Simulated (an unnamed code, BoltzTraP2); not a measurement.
# La2AsN (invented, CuAu-ordered zincblende type): band edges, effective masses and transport, part 2 of 5

How do electrons and holes move in La2AsN (invented, CuAu-ordered zincblende type)? Find the band edges, their curvature and the transport coefficients against doping.

unnamed code; DFT PBE, scalar-relativistic, plane waves, PAW.

So far, gap on the ground-state mesh (eV): step 2 (a first look on a coarse mesh) 0.613; step 3 (relaxing cell and atoms) 0.324.

## (4) Relaxation

Gaps and masses hang on the geometry, which is therefore relaxed at this level first.

The input, input.yaml:

```yaml
crystal:
  lattice:
    - [4.3519619266, 0.0, 0.0]
    - [0.0, 4.3519619266, 0.0]
    - [0.0, 0.0, 6.1792903843]
  atoms:
    - { symbol: "N", position: [0.0, 0.0, 0.0] }
    - { symbol: As, position: [0.5, 0.5, 0.5] }
    - { symbol: La, position: [0.0, 0.5, 0.1888022029] }
    - { symbol: La, position: [0.5, 0.0, 0.8111977971] }
kpoints:
  mp_grid: { grid: [8, 8, 6] }
hamiltonian:
  xc: pbe
scf:
  occupations: { method: gaussian, width: 0.02 }
output:
  forces: true
  stress: true
  eigenvalues: true
relax:
  adjacent_minimum: "off"
  f_tol: 0.005
  max_steps: 80
  cell: { stress_tol: 0.05 }
```

Launch:

```
$ dft run input.yaml --threads 2 --pin off --max-ram 5120MiB --backend cpu --events-out ev --progress --plain --runs-dir out
```

Numbers of over 12 decimals in the logs are rounded to 6 here.

Log:

```text
[...]
Crystal: 4 atoms, lattice volume = 117.033 Å³
Basis set: ecut = 420 eV, 2277 PW (Γ), exchange–correlation on 60×60×90 points (8 copies of the dense FFT grid, shifted against one another)
Bands: 26, of which v1, the nominal top of the filled ones, is band 21 counted from 1 (20 counted from 0)
Symmetry: 8 space group operations
[...]
k-points: 60 of 384 (time reversal used)
[...]
--- Relaxed structure (6 steps of the walk, 5 accepted, 1 SCFs on fresh bases) ---
[...]
cell:  # Å, volume = 116.5909 Å³
    - [4.373090, 0.0, 0]
    - [0.0, 4.373090, 0.0]
    - [0, 0.0, 6.096600]
  atoms:
    - { symbol: N, position: [0, 0.0, 0] }
    - { symbol: As, position: [0.5, 0.5, 0.5] }
    - { symbol: La, position: [0, 0.5, 0.186194] }
    - { symbol: La, position: [0.5, 0.0, 0.813806] }
[key lines of the parts left out:]
SCF converged after 6 iterations
Free energy (F): -17744.712923 eV
Fermi energy:    8.232709 eV
P = ⅓ Tr σ = -0.0000 GPa (-0.000 kbar)
```

Elapsed: 78 s, on 2 threads of AMD EPYC 7R43, shared host; peak memory 0.54 GiB; 2.6 min of CPU time.

The steps of the relaxation:

```
step  energy less that of the first step (eV)  largest force component (eV/Å)  pressure (GPa)  volume (Å³)
   1                                   0.0000                          0.0748           -0.17       117.03
   2                                   0.0015                          0.1606            0.20       116.24
   3                                  -0.0011                          0.0003           -0.01       116.69
   4                                  -0.0012                          0.0055            0.01       116.64
   5                                  -0.0014                          0.0002            0.01       116.61
   6                                  -0.0015                          0.0016            0.00       116.59
  7*                                  -0.0013                          0.0016            0.00       116.59
```

Relaxation steps marked * repeat the geometry before them on a plane-wave basis chosen anew for their cell, so energy and pressure can jump there. Relaxation step 2 was tried and not accepted.

The run keeps the 8 symmetry operations that it works with, so distortions that break them were not tested.

```
conventional cell, symmetrised  before  after  change
                         a (Å)   4.352  4.373  +0.5 %
                         b (Å)   4.352  4.373  +0.5 %
                         c (Å)   6.179  6.097  -1.3 %
              volume (Å³/atom)   29.26  29.15  -0.4 %
```

The atoms that moved most (Å, as changes of fractional coordinates times the final cell):

```
atom     dx     dy      dz  length
 La3  0.000  0.000  -0.016   0.016
 La4  0.000  0.000   0.016   0.016
```

The relaxed structure:

```xyz
4
Lattice="4.3731 0.0000 0.0000 0.0000 4.3731 0.0000 0.0000 0.0000 6.0966" Properties=species:S:1:pos:R:3 pbc="T T T"
N     0.0000    0.0000    0.0000
As    2.1865    2.1865    3.0483
La    0.0000    2.1865    1.1352
La    2.1865    0.0000    4.9614
```

This step gave:

```
free energy                         : -17744.7129 eV
pressure                            : -2.34e-5 GPa
energy per atom                     : -4436.1782 eV
volume per atom                     : 29.15 Å³
gap on the ground-state mesh        : 0.3517 eV
direct gap on the ground-state mesh : 0.3517 eV
```

The relaxation ends with a largest force component of 0.0016 eV/Å and a pressure of 0.00 GPa.

## (5) Tight relaxation

The runs that follow take small differences, which need a base closer to rest than an ordinary relaxation gives.

The input, input.yaml:

```yaml
crystal:
  lattice:
    - [4.3730898271, 0.0, 0.0]
    - [0.0, 4.3730898271, 0.0]
    - [0.0, 0.0, 6.0965997561]
  atoms:
    - { symbol: "N", position: [0.0, 0.0, 0.0] }
    - { symbol: As, position: [0.5, 0.5, 0.5] }
    - { symbol: La, position: [0.0, 0.5, 0.1861944839] }
    - { symbol: La, position: [0.5, 0.0, 0.8138055161] }
kpoints:
  mp_grid: { grid: [8, 8, 6] }
hamiltonian:
  xc: pbe
scf:
  occupations: { method: fixed }
output:
  forces: true
  stress: true
  eigenvalues: true
  write_density: true
  write_potential: true
  elf: true
  volumetric_format: npy
relax:
  adjacent_minimum: "off"
  f_tol: 0.001
  max_steps: 60
  cell: { stress_tol: 0.01 }
```

Log:

```text
[...]
Crystal: 4 atoms, lattice volume = 116.591 Å³
Basis set: ecut = 420 eV, 2293 PW (Γ), exchange–correlation on 60×60×90 points (8 copies of the dense FFT grid, shifted against one another)
Bands: 26, of which v1, the nominal top of the filled ones, is band 21 counted from 1 (20 counted from 0)
Symmetry: 8 space group operations
[...]
k-points: 60 of 384 (time reversal used)
[...]
SCF iter   1: F=—  HF=-17744.721085 eV  |F-HF|=—  |Δ(HF+E_count)|=         —  Δρ=4.69e-3  dr2=4.59e-2  ethr=1.77e-3  ⟨swp⟩=4.9  Hψ=6258  notcnv=0  defer=163
[...]
SCF iter   8: F=-17744.712923 eV  HF=-17744.712923 eV  |F-HF|=3.01e-8  |Δ(HF+E_count)|=   3.25e-7  Δρ=3.36e-6  dr2=2.23e-8  ethr=2.38e-10  ⟨swp⟩=19.6  Hψ=13074  notcnv=0
SCF 1 converged in 8 iterations: F = -17744.712923 eV  dr2 = 2.23e-8
[...]
relax step   1: F+E_penalty+E_count = -17744.71292286 eV  Δ(F+E_penalty+E_count) = +0.000e0 eV  max|allowed force component| = 1.554e-3 eV/Å  Δτ_max = 0.0000 Å  P = -0.000 GPa  Ω = 116.591 Å³  (8 SCF iters, dr2 threshold 1.00e-7 eV, accepted)
Crystal: 4 atoms, lattice volume = 116.586 Å³
[...]
SCF iter   7: F=-17744.712931 eV  HF=-17744.712931 eV  |F-HF|=4.37e-11  |Δ(HF+E_count)|=  9.53e-10  Δρ=1.25e-7  dr2=3.79e-11  ethr=1.04e-12  ⟨swp⟩=6.5  Hψ=7832  notcnv=0
SCF 2 converged in 7 iterations: F = -17744.712931 eV  dr2 = 3.79e-11
relax step   2: F+E_penalty+E_count = -17744.71293086 eV  Δ(F+E_penalty+E_count) = -8.000e-6 eV  max|allowed force component| = 2.634e-3 eV/Å  Δτ_max = 0.0007 Å  P = +0.000 GPa  Ω = 116.586 Å³  energy of the carried Pulay correction = +2.411e-6 eV  (7 SCF iters, dr2 threshold 4.37e-10 eV, accepted)
Crystal: 4 atoms, lattice volume = 116.576 Å³
[...]
SCF iter   7: F=-17744.712950 eV  HF=-17744.712950 eV  |F-HF|=2.07e-10  |Δ(HF+E_count)|=   3.09e-9  Δρ=3.24e-7  dr2=1.26e-10  ethr=1.73e-12  ⟨swp⟩=15.4  Hψ=14380  notcnv=0
SCF 3 converged in 7 iterations: F = -17744.712950 eV  dr2 = 1.26e-10
relax step   3: F+E_penalty+E_count = -17744.71294994 eV  Δ(F+E_penalty+E_count) = -1.908e-5 eV  max|allowed force component| = 3.884e-3 eV/Å  Δτ_max = 0.0011 Å  P = -0.001 GPa  Ω = 116.576 Å³  energy of the carried Pulay correction = +7.193e-6 eV  (7 SCF iters, dr2 threshold 7.25e-10 eV, accepted)
[...]
relax step   4: F+E_penalty+E_count = -17744.71296683 eV  Δ(F+E_penalty+E_count) = -1.689e-5 eV  max|allowed force component| = 1.004e-3 eV/Å  Δτ_max = 0.0010 Å  P = -0.000 GPa  Ω = 116.561 Å³  energy of the carried Pulay correction = +1.499e-5 eV  (7 SCF iters, dr2 threshold 9.43e-10 eV, accepted)
[...]
relax step   5: F+E_penalty+E_count = -17744.71296797 eV  Δ(F+E_penalty+E_count) = -1.137e-6 eV  max|allowed force component| = 1.116e-4 eV/Å  Δτ_max = 0.0001 Å  P = -0.000 GPa  Ω = 116.559 Å³  energy of the carried Pulay correction = +1.595e-5 eV  (6 SCF iters, dr2 threshold 6.29e-11 eV, accepted)
[...]
SCF iter   6: F=-17744.712933 eV  HF=-17744.712933 eV  |F-HF|=0.00e0  |Δ(HF+E_count)|=  1.46e-11  Δρ=3.82e-8  dr2=1.04e-12  ethr=1.00e-12  ⟨swp⟩=16.1  Hψ=9236  notcnv=0
SCF 6 converged in 6 iterations: F = -17744.712933 eV  dr2 = 1.04e-12
relax step   6: F+E_penalty+E_count = -17744.71293346 eV  Δ(F+E_penalty+E_count) = +3.451e-5 eV  max|allowed force component| = 1.189e-4 eV/Å  Δτ_max = 0.0000 Å  P = -0.000 GPa  Ω = 116.559 Å³  stress off target by 2.07e-3 GPa  SCF on the basis re-selected at this cell (its energy is not comparable with the rows above)  (6 SCF iters)
[...]
SCF converged after 6 iterations
Free energy (F): -17744.712933 eV
[...]
Internal energy: -17744.712933 eV  (E = F + TS)
E sigma→0 (E₀):  -17744.712933 eV
Fermi energy:    8.052742 eV
[...]
--- Forces (eV/Å), atoms counted from 1 ---
  atom   1  N     -0.00000000    -0.00000000    -0.00000000
  atom   2  As     0.00000000     0.00000000    -0.00000000
  atom   3  La    -0.00000000    -0.00000000     0.00011894
  atom   4  La    -0.00000000     0.00000000    -0.00011894
  max |Σ_I F_I| component: 4.71e-16 eV/Å
--- Stress (GPa, compression-positive) ---
        0.000701      -0.000000      -0.000000
       -0.000000       0.000701       0.000000
       -0.000000       0.000000      -0.002066
  P = ⅓ Tr σ = -0.0002 GPa (-0.002 kbar)
--- Band table (eV; the first three rows and the last of 60) ---
  k-point 0: bands = [... 17 lower, 6.3952, 6.4717, 8.0527, 8.0527, 8.4173, 9.9421, 10.7101, 10.7671, ... 1 higher]
  k-point 1: bands = [... 17 lower, 6.4493, 6.4493, 7.9251, 7.9251, 8.6989, 10.0034, 10.7104, 10.8035, ... 1 higher]
  k-point 2: bands = [... 17 lower, 6.5857, 6.5857, 7.6556, 7.6556, 9.1289, 10.1559, 10.7109, 10.7683, ... 1 higher]
  k-point 59: bands = [... 17 lower, 7.0423, 7.0423, 7.4113, 7.7516, 9.4012, 9.9856, 10.1592, 10.1592, ... 1 higher]
--- Relaxed structure (5 steps of the walk, 5 accepted, 1 SCFs on fresh bases) ---
[...]
cell:  # Å, volume = 116.5588 Å³
    - [4.380527, 0.0, 0]
    - [0.0, 4.380527, 0.0]
    - [0, 0.0, 6.074246]
  atoms:
    - { symbol: N, position: [0, 0.0, 0] }
    - { symbol: As, position: [0.5, 0.5, 0.5] }
    - { symbol: La, position: [0, 0.5, 0.185724] }
    - { symbol: La, position: [0.5, 0.0, 0.814276] }
```

Wall time 64 s (2 threads); peak memory 0.53 GiB; 2.1 min of CPU time.

Relaxation path:

```
step  energy less that of the first step (eV)  largest force component (eV/Å)  pressure (GPa)  volume (Å³)
   1                                   0.0000                          0.0016            0.00       116.59
   2                                   0.0000                          0.0026            0.00       116.59
   3                                   0.0000                          0.0039            0.00       116.58
   4                                   0.0000                          0.0010            0.00       116.56
   5                                   0.0000                          0.0001            0.00       116.56
  6*                                   0.0000                          0.0001            0.00       116.56
```

Relaxation steps marked * repeat the geometry before them on a plane-wave basis chosen anew for their cell, so energy and pressure can jump there.

Forces are held to the 8 operations that the run works with; a distortion that breaks them can't arise in this run.

```
conventional cell, symmetrised  before  after  change
                         a (Å)   4.373  4.381  +0.2 %
                         b (Å)   4.373  4.381  +0.2 %
                         c (Å)   6.097  6.074  -0.4 %
              volume (Å³/atom)   29.15  29.14  -0.0 %
```

This step gave:

```
pressure                            : -2.22e-4 GPa
volume per atom                     : 29.14 Å³
gap on the ground-state mesh        : 0.3645 eV
direct gap on the ground-state mesh : 0.3645 eV
```

Electrostatic potential energy in the ac plane at fractional y = 0.000, with atoms of N and La within 0.2 Å of it. With pseudopotentials it is smooth inside the atoms' cores, unlike the true potential.

Values in eV, 19 rows by 14 columns, each cell a mean:
```
-39 -29   0   6   1 -11 -21 -24 -18  -6   4   7 -11 -34
-15  -5   6   4  -9 -29 -36 -36 -35 -22  -3   6   3  -9
  9  10   8   0 -19 -37 -27 -16 -32 -33 -10   4   9  10
 12  11   8  -1 -21 -36 -20  -5 -28 -35 -12   3   9  12
 12  11   8   1 -14 -34 -34 -30 -36 -28  -8   4   9  11
 11  11   9   4  -3 -19 -30 -33 -27 -12   0   6  10  11
 11  11  10   7   4  -2  -7  -9  -6   1   5   8  10  11
 12  11  11  10   8   6   4   4   5   7   9  10  11  11
 12  12  11  11  10  10   9   9   9  10  11  11  12  12
 12  12  12  12  12  12  11  11  11  12  12  12  12  12
 12  12  12  12  12  12  12  12  12  12  12  12  12  12
 11  12  12  12  13  13  13  13  13  13  12  12  12  12
 11  12  12  12  12  13  13  13  13  13  12  12  12  12
 12  12  12  12  12  13  13  13  13  12  12  12  12  12
 12  12  12  12  12  12  12  12  12  12  12  12  12  12
 11  12  13  13  12  12  11  11  11  12  12  13  12  12
 -2   5  11  12  12  11  10   9  10  11  12  12   9   2
-34 -21   4  11  10   8   7   6   7   9  11  10  -4 -27
-39 -36  -4   9   7   3   0  -1   1   5   8   8 -17 -39
```
Columns run along a (4.4 Å; values clipped at the 3rd and 97th percentile), rows up along c (6.1 Å). Atoms in or near the plane, at fractional coordinates: N at (0.00, 0.00), La at (0.50, 0.81).

ELF in the ac plane at fractional y = 0.000, with atoms of N and La within 0.2 Å of it. It is the smooth field of the valence electrons, not physical close to the nuclei.

Values, 19 rows by 14 columns, each cell a mean:
```
0.42 0.69 0.76 0.42 0.29 0.61 0.80 0.83 0.76 0.48 0.28 0.56 0.78 0.60
0.78 0.79 0.60 0.31 0.52 0.74 0.69 0.65 0.72 0.70 0.40 0.37 0.71 0.80
0.78 0.67 0.34 0.34 0.71 0.67 0.27 0.12 0.41 0.76 0.59 0.26 0.48 0.73
0.56 0.38 0.17 0.43 0.81 0.70 0.21 0.05 0.38 0.82 0.72 0.28 0.22 0.46
0.28 0.16 0.10 0.44 0.83 0.84 0.57 0.39 0.68 0.87 0.73 0.27 0.10 0.20
0.08 0.04 0.05 0.29 0.70 0.85 0.82 0.79 0.84 0.82 0.57 0.16 0.04 0.05
0.02 0.02 0.02 0.10 0.30 0.53 0.62 0.63 0.60 0.46 0.22 0.05 0.02 0.02
0.01 0.01 0.02 0.03 0.06 0.13 0.18 0.19 0.16 0.10 0.05 0.02 0.01 0.01
0.02 0.02 0.02 0.03 0.03 0.04 0.04 0.05 0.04 0.04 0.03 0.03 0.02 0.02
0.02 0.02 0.03 0.04 0.05 0.06 0.06 0.06 0.06 0.06 0.05 0.04 0.03 0.02
0.02 0.02 0.03 0.05 0.06 0.07 0.08 0.08 0.08 0.07 0.06 0.05 0.03 0.02
0.02 0.02 0.03 0.04 0.06 0.07 0.08 0.08 0.07 0.07 0.05 0.04 0.03 0.02
0.05 0.04 0.04 0.04 0.05 0.06 0.06 0.07 0.06 0.06 0.05 0.04 0.04 0.05
0.19 0.17 0.12 0.08 0.06 0.05 0.05 0.05 0.05 0.05 0.06 0.09 0.14 0.17
0.48 0.45 0.36 0.24 0.13 0.07 0.05 0.04 0.05 0.08 0.17 0.29 0.40 0.47
0.71 0.69 0.61 0.47 0.27 0.10 0.05 0.03 0.06 0.15 0.34 0.53 0.65 0.70
0.82 0.81 0.76 0.63 0.36 0.11 0.04 0.03 0.05 0.18 0.47 0.69 0.79 0.82
0.59 0.75 0.81 0.65 0.31 0.11 0.11 0.13 0.10 0.15 0.44 0.74 0.81 0.70
0.15 0.57 0.81 0.58 0.23 0.24 0.44 0.52 0.37 0.19 0.33 0.71 0.77 0.42
```
Columns run along a (4.4 Å), rows up along c (6.1 Å). Atoms in or near the plane, at fractional coordinates: N at (0.00, 0.00), La at (0.50, 0.81).

Valence density in the ac plane at fractional y = 0.000, with atoms of N and La within 0.2 Å of it. It is the smooth field of the valence electrons, not physical close to the nuclei.

Ten even steps from '_' (0.0 e/Å³) to '@' (3.5 e/Å³), each cell a mean:
```
@@**::....::::--::......==%%
==--......--======::....::==
....__..::========--::__....
______..--====--====::______
________::========--..______
________..::--==--::________
__________........__________
____________________________
____________________________
____________________________
____________________________
____________________________
____________________________
____________________________
____________________________
____________________________
--::..__________________..::
##++::________________..--**
@@%%--..______________..++@@
```
Columns run along a (4.4 Å), rows up along c (6.1 Å). Atoms in or near the plane, at fractional coordinates: N at (0.00, 0.00), La at (0.50, 0.81).

## (6) Bands over the whole zone

A mesh of 14×14×10 points at fixed density shows where the extrema lie and feeds the interpolation.

The input, input.yaml:

```yaml
crystal:
  lattice:
    - [4.3805266614, 0.0, 0.0]
    - [0.0, 4.3805266614, 0.0]
    - [0.0, 0.0, 6.07424587]
  atoms:
    - { symbol: "N", position: [0.0, 0.0, 0.0] }
    - { symbol: As, position: [0.5, 0.5, 0.5] }
    - { symbol: La, position: [0.0, 0.5, 0.1857241212] }
    - { symbol: La, position: [0.5, 0.0, 0.8142758788] }
kpoints:
  mp_grid: { grid: [8, 8, 6] }
  band_path:
    path:
      - [[0.0, 0.0, 0.0], [0.0, 0.5, 0.0], [0.5, 0.5, 0.0], [0.0, 0.0, 0.0], [0.0, 0.0, 0.5], [0.0, 0.5, 0.5], [0.5, 0.5, 0.5], [0.0, 0.0, 0.5]]
      - [[0.0, 0.5, 0.0], [0.0, 0.5, 0.5]]
      - [[0.5, 0.5, 0.0], [0.5, 0.5, 0.5]]
    npoints: 8
hamiltonian:
  xc: pbe
scf:
  occupations: { method: gaussian, width: 0.01 }
  n_extra_bands: 10
output:
  eigenvalues: true
  boltztrap: { nscf_kmesh: [14, 14, 10] }
checkpoint:
  read: start.run
  write: ck
  compress: false
  write_wavefunctions: false
  write_every: 100000
```

Log:

```text
Warning: checkpoint.read: basis.xc_grid differs: saved 2, current 1 (points along each axis for each point of the dense box; where the key is left out runs that use forces, runs that use the stress, dielectric runs by a finite field, finite-displacement phonons, runs of phonons.displacement_patterns under a GGA or a meta-GGA, phonons by method: dfpt, dielectric runs by the response, runs on support functions, runs on [...]
[...]
Crystal: 4 atoms, lattice volume = 116.559 Å³
Basis set: ecut = 420 eV, 2309 PW (Γ)
Bands: 31, of which v1, the nominal top of the filled ones, is band 21 counted from 1 (20 counted from 0)
Symmetry: 8 space group operations
[...]
k-points: 60 of 384 (time reversal used)
[...]
SCF iter   1: F=—  HF=-17744.712932 eV  |F-HF|=—  |Δ(HF+E_count)|=         —  Δρ=1.20e-6  dr2=1.45e-9  ethr=1.60e-7  ⟨swp⟩=3.6  Hψ=13353  notcnv=0
eigensolver tolerance schedule: the retry pair's looser diagonalisation over-reported the residual by 46354.19 of it (diagonalisation noise at an unbounded share of the residual, at the tolerance the schedule requests for it); recorded, not acted on — ethr = c·dr2/N_el stays at c = 1.0e-1
[...]
SCF iter   2: F=-17744.712932 eV  HF=-17744.712932 eV  |F-HF|=3.98e-9  |Δ(HF+E_count)|=   2.30e-8  Δρ=1.05e-6  dr2=2.36e-9  ethr=3.46e-12  ⟨swp⟩=7.7  Hψ=7937  notcnv=0
SCF 1 converged in 2 iterations: F = -17744.712932 eV  dr2 = 2.36e-9
[...]
NSCF: frozen V_eff on 75 k-points
[...]
SCF converged after 2 iterations
Free energy (F): -17744.712932 eV
[...]
Internal energy: -17744.712932 eV  (E = F + TS)
E sigma→0 (E₀):  -17744.712932 eV
Fermi energy:    8.235112 eV
[...]
--- Band table (eV; the first three rows and the last of 60) ---
  k-point 0: bands = [... 17 lower, 6.3952, 6.4717, 8.0527, 8.0527, 8.4173, 9.9422, 10.7101, 10.7671, ... 6 higher]
  k-point 1: bands = [... 17 lower, 6.4494, 6.4494, 7.9251, 7.9251, 8.6990, 10.0034, 10.7104, 10.8035, ... 6 higher]
  k-point 2: bands = [... 17 lower, 6.5857, 6.5857, 7.6556, 7.6556, 9.1289, 10.1559, 10.7109, 10.7683, ... 6 higher]
  k-point 59: bands = [... 17 lower, 7.0423, 7.0423, 7.4113, 7.7516, 9.4012, 9.9857, 10.1592, 10.1592, ... 6 higher]
```

Wall time 43 s (2 threads); peak memory 0.67 GiB; 85 s of CPU time.

Numbers from this step:

- gap on the ground-state mesh: 0.3646 eV
- direct gap on the ground-state mesh: 0.3646 eV

The electronic bands at the labelled points (eV, zero at the Fermi level of the run; v1 is the highest filled band, c1 the lowest empty one):

```
    point     v4     v3     v2     v1    c1    c2    c3    c4
        Γ  -1.84  -1.76  -0.18  -0.18  0.18  1.71  2.48  2.53
  halfway  -1.70  -1.64  -0.78  -0.39  0.56  1.97  2.29  2.50
        X  -1.82  -1.53  -1.30  -0.54  1.36  1.67  2.37  2.57
  halfway  -1.42  -1.34  -0.74  -0.58  1.07  1.97  2.17  2.60
        M  -0.80  -0.78  -0.78  -0.48  1.12  1.67  2.57  2.57
  halfway  -1.64  -1.26  -0.71  -0.69  0.74  1.92  2.34  2.45
        Γ  -1.84  -1.76  -0.18  -0.18  0.18  1.71  2.48  2.53
  halfway  -1.72  -1.72  -0.44  -0.44  0.69  1.85  2.48  2.57
        Z  -1.55  -1.55  -0.73  -0.73  1.11  1.90  2.48  2.56
  halfway  -1.73  -1.40  -1.12  -0.82  1.59  1.72  2.38  2.53
        R  -1.51  -1.49  -1.39  -0.91  1.22  2.22  2.36  2.38
  halfway  -1.35  -1.30  -0.92  -0.88  1.03  2.18  2.19  2.41
        A  -1.19  -1.19  -0.82  -0.48  1.17  1.75  1.92  1.92
  halfway  -1.57  -1.26  -1.18  -1.03  1.46  1.98  2.33  2.45
        Z  -1.55  -1.55  -0.73  -0.73  1.11  1.90  2.48  2.56
jump to X  -1.82  -1.53  -1.30  -0.54  1.36  1.67  2.37  2.57
  halfway  -1.68  -1.50  -1.33  -0.75  1.33  2.07  2.29  2.51
        R  -1.51  -1.49  -1.39  -0.91  1.22  2.22  2.36  2.38
jump to M  -0.80  -0.78  -0.78  -0.48  1.12  1.67  2.57  2.57
  halfway  -0.92  -0.92  -0.81  -0.48  1.14  1.71  2.28  2.28
        A  -1.19  -1.19  -0.82  -0.48  1.17  1.75  1.92  1.92
```

The path shows a direct gap of 0.36 eV (valence top at Γ, conduction bottom at Γ).

[end of part 2 of 5]

[Launcher and loader lines and one remark on files are left out of these logs.]

[Logs are printed without paths, hosts, clocks, repeated set-up lines and the standing remarks that a program may print on its own settings, such as how far it seeks lower states.]

[Hosts, paths, dates, database ids (printed as entryN), source tags and the programs' standing remarks are cut or masked in the printed files.]
